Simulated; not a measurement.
# A breaking trace: 3-atom Al bridge, between Al (111) faces with pyramids, part 3 of 3

Wanted: the geometry, energy and conductance at each step of a pull.

DFT PBE, plane waves, PAW; relaxation of a junction, electrodes held but for their tips (the session's first sound run).

So far, conductance of the junction (G₀): step 3 (transmission, displacement 0 Å) 0.898; step 7 (displacement 0.7 Å) 0.879; step 9 (displacement 1.05 Å) 0.992; step 11 (displacement 1.4 Å) 0.190; step 13 (displacement 1.8 Å) 0.0746.

## (15) Side by side

Times are for 1 × NVIDIA GB200 with 16 threads of Arm Neoverse V2, shared host. The runs compared:

| no. | displacement (Å) | energy at zero smearing less the lowest (eV) | time | memory (GiB) |
| --- | --- | --- | --- | --- |
| 1 | 0 | 0 | 4 s | 1.3 |
| 2 | 0.35 | 0.2131 | 2.3 s | 1.4 |
| 3 | 0.7 | 0.4426 | 3.8 s | 1.3 |
| 4 | 1.05 | 0.6759 | 3.1 s | 1.3 |
| 5 | 1.4 | 0.7785 | 6.4 s | 1.4 |
| 6 | 1.8 | 0.8332 | 3 s | 1.4 |
| 7 | 2.3 | 0.8714 | 2.8 s | 1.4 |

## (16) Transmission, displacement 2.3 Å

This step: DFT PBE, plane waves, PAW; transmission of a junction between electrodes.

input.yaml

```yaml
crystal:
  lattice:
    - [8.570134188, 0.0, 0.0]
    - [4.285067094, 7.4219539206, 0.0]
    - [0.0, 0.0, 33.2500675011]
  atoms:
    - { symbol: Al, position: [0.722222222, 0.722222222, 0.0] }
    - { symbol: Al, position: [0.722222222, 0.055555556, 0.0] }
    - { symbol: Al, position: [0.722222222, 0.388888889, 0.0] }
    - { symbol: Al, position: [0.055555556, 0.722222222, 0.0] }
    - { symbol: Al, position: [0.055555556, 0.055555556, 0.0] }
    - { symbol: Al, position: [0.055555556, 0.388888889, 0.0] }
    - { symbol: Al, position: [0.388888889, 0.722222222, 0.0] }
    - { symbol: Al, position: [0.388888889, 0.055555556, 0.0] }
[... 53 atom lines left out ...]
    - { symbol: Al, position: [0.944444444, 0.277777778, 0.929849914] }
    - { symbol: Al, position: [0.277777778, 0.611111111, 0.929849914] }
    - { symbol: Al, position: [0.277777778, 0.944444444, 0.929849914] }
    - { symbol: Al, position: [0.277777778, 0.277777778, 0.929849914] }
kpoints:
  mp_grid: { grid: [4, 4, 1] }
scf:
  occupations: { method: fermi_dirac, width: 0.1 }
hamiltonian:
  xc: pbe
output:
  transmission:
    leads: [[56, 0]]
    e_range: [-0.42, 0.42]
    de: 0.035
    kmesh: [4, 4]
  write_potential: true
  write_density: true
  volumetric_format: npy
```

Launch:

```console
$ dft run input.yaml --threads 16 --pin off --max-ram 61440MiB --backend cuda --events-out ev --progress --plain --runs-dir out --max-vram 78GiB
```

Elapsed: 1.8 min, on 1 × NVIDIA GB200 with 16 threads of Arm Neoverse V2, shared host; peak memory 8.5 GiB.

Transmission, one spin against energy, zero at the Fermi level:

energy (eV), transmission, one spin and a bar from the least value:
```
   -0.420     0.0552 ##############################
   -0.385     0.0500 #########################
   -0.350     0.0458 #####################
   -0.315     0.0418 #################
   -0.245     0.0360 ############
   -0.210     0.0334 #########
   -0.175     0.0315 #######
   -0.140     0.0300 ######
   -0.105     0.0298 ######
   -0.070     0.0275 ####
   -0.035     0.0247 #
    0.000     0.0238 
    0.035     0.0247 #
    0.070     0.0284 ####
    0.105     0.0358 ###########
    0.140     0.0422 ##################
    0.175     0.0425 ##################
    0.210     0.0390 ###############
    0.245     0.0352 ###########
    0.315     0.0328 #########
    0.350     0.0299 ######
    0.385     0.0288 #####
    0.420     0.0295 #####
```

The conductance is 0.0255 G₀. The conductance is 0.34 times that of the last run that gave one. The lead's Hamiltonian steps by 22.7 meV, which the program lets pass, though it counts in the error estimate. The largest term of the program's error estimate is 132 %, from the steps of its leads' Hamiltonians or their offsets.

## (17) The series together

Times are for 1 × NVIDIA GB200 with 16 threads of Arm Neoverse V2, shared host. Results by setting:

| no. | displacement (Å) | conductance at 300 K (G₀) | time | memory (GiB) |
| --- | --- | --- | --- | --- |
| 1 | 0 | 0.8978 | 2 min | 7.3 |
| 2 | 0.35 | 0.8809 | 1.8 min | 7.5 |
| 3 | 0.7 | 0.8791 | 1.8 min | 7.1 |
| 4 | 1.05 | 0.9919 | 3.9 min | 7.9 |
| 5 | 1.4 | 0.1900 | 2 min | 7.5 |
| 6 | 1.8 | 0.07464 | 2 min | 7.9 |
| 7 | 2.3 | 0.02548 | 1.8 min | 8.5 |

The runs together. The transmission by energy, zero at the Fermi level:

| energy (eV) | 0 | 0.35 | 0.7 | 1.4 | 1.8 | 2.3 |
| --- | --- | --- | --- | --- | --- | --- |
| -0.420 | 0.986 | 0.968 | 0.940 | 0.344 | 0.154 | 0.0552 |
| -0.350 | 0.883 | 0.878 | 0.867 | 0.293 | 0.128 | 0.0458 |
| -0.315 | 0.801 | 0.814 | 0.821 | 0.270 | 0.117 | 0.0418 |
| -0.245 | 0.635 | 0.680 | 0.726 | 0.235 | 0.101 | 0.0360 |
| -0.175 | 0.519 | 0.567 | 0.631 | 0.208 | 0.0887 | 0.0315 |
| -0.105 | 0.579 | 0.591 | 0.631 | 0.200 | 0.0843 | 0.0298 |
| -0.070 | 0.625 | 0.606 | 0.618 | 0.185 | 0.0775 | 0.0275 |
| 0.000 | 1.00 | 0.951 | 0.888 | 0.171 | 0.0686 | 0.0238 |
| 0.035 | 1.15 | 1.18 | 1.19 | 0.193 | 0.0736 | 0.0247 |
| 0.070 | 0.839 | 0.893 | 1.04 | 0.252 | 0.0891 | 0.0284 |
| 0.105 | 0.644 | 0.684 | 0.824 | 0.346 | 0.118 | 0.0358 |
| 0.175 | 0.543 | 0.617 | 0.843 | 0.373 | 0.138 | 0.0425 |
| 0.245 | 0.608 | 0.733 | 1.05 | 0.281 | 0.109 | 0.0352 |
| 0.315 | 0.752 | 0.930 | 1.27 | 0.261 | 0.101 | 0.0328 |
| 0.350 | 0.769 | 0.972 | 1.31 | 0.237 | 0.0916 | 0.0299 |
| 0.420 | 0.951 | 1.20 | 1.46 | 0.242 | 0.0914 | 0.0295 |

## (18) What came out

| Quantity | Value |
| --- | --- |
| conductance at 0 Å | 0.898 G₀ |
| conductance at 0.35 Å | 0.881 G₀ |
| conductance at 0.7 Å | 0.879 G₀ |
| conductance at 1.05 Å | 0.992 G₀ |
| conductance at 1.4 Å | 0.190 G₀ |
| conductance at 1.8 Å | 0.0746 G₀ |
| conductance at 2.3 Å | 0.0255 G₀ |
| largest mean force between two steps, from the relaxed energies | 1.07 nN |

What this shows: Along the trace the conductance goes from 0.898 G₀ to 0.0255 G₀, with a maximum of 0.992 G₀ on the way. The mean force, from the relaxations' energies at zero smearing, peaks at 1.07 nN between 0.7 and 1.05 Å and falls to 0.12 nN by the last step, so the contact gives way after its peak and the current then tunnels. From the first step to the last, the distance that grows most is that between two atoms of the bridge, along the axis, from 2.61 to 5.34 Å. Only 11 atoms are free. On the relaxations' thin mesh such forces are good to some tenths of a nN. Each step is relaxed from the one before without thermal motion; a real trace also samples thermal rearrangements. Transport is coherent and elastic here: the atoms are frozen, so scattering by vibrations plays no part. The free region is short: held atoms still bear up to 0.5 eV/Å after a relaxation. In 2 runs the program finds the step of the lead's Hamiltonian too large, so longer leads may change the transmission. One term of the program's error estimate for a conductance, of a junction or of the perfect wire, reaches 132 % in this session. A cell with an odd number of electrons ran without spin; a level of the scatterer near the Fermi level could split if spin were allowed.

[Logs are printed without paths, hosts, clocks, repeated set-up lines and the standing remarks that a program may print on its own settings, such as how far it seeks lower states.]

[Hosts, paths, dates, database ids (printed as entryN), source tags and the programs' standing remarks are cut or masked in the printed files.]
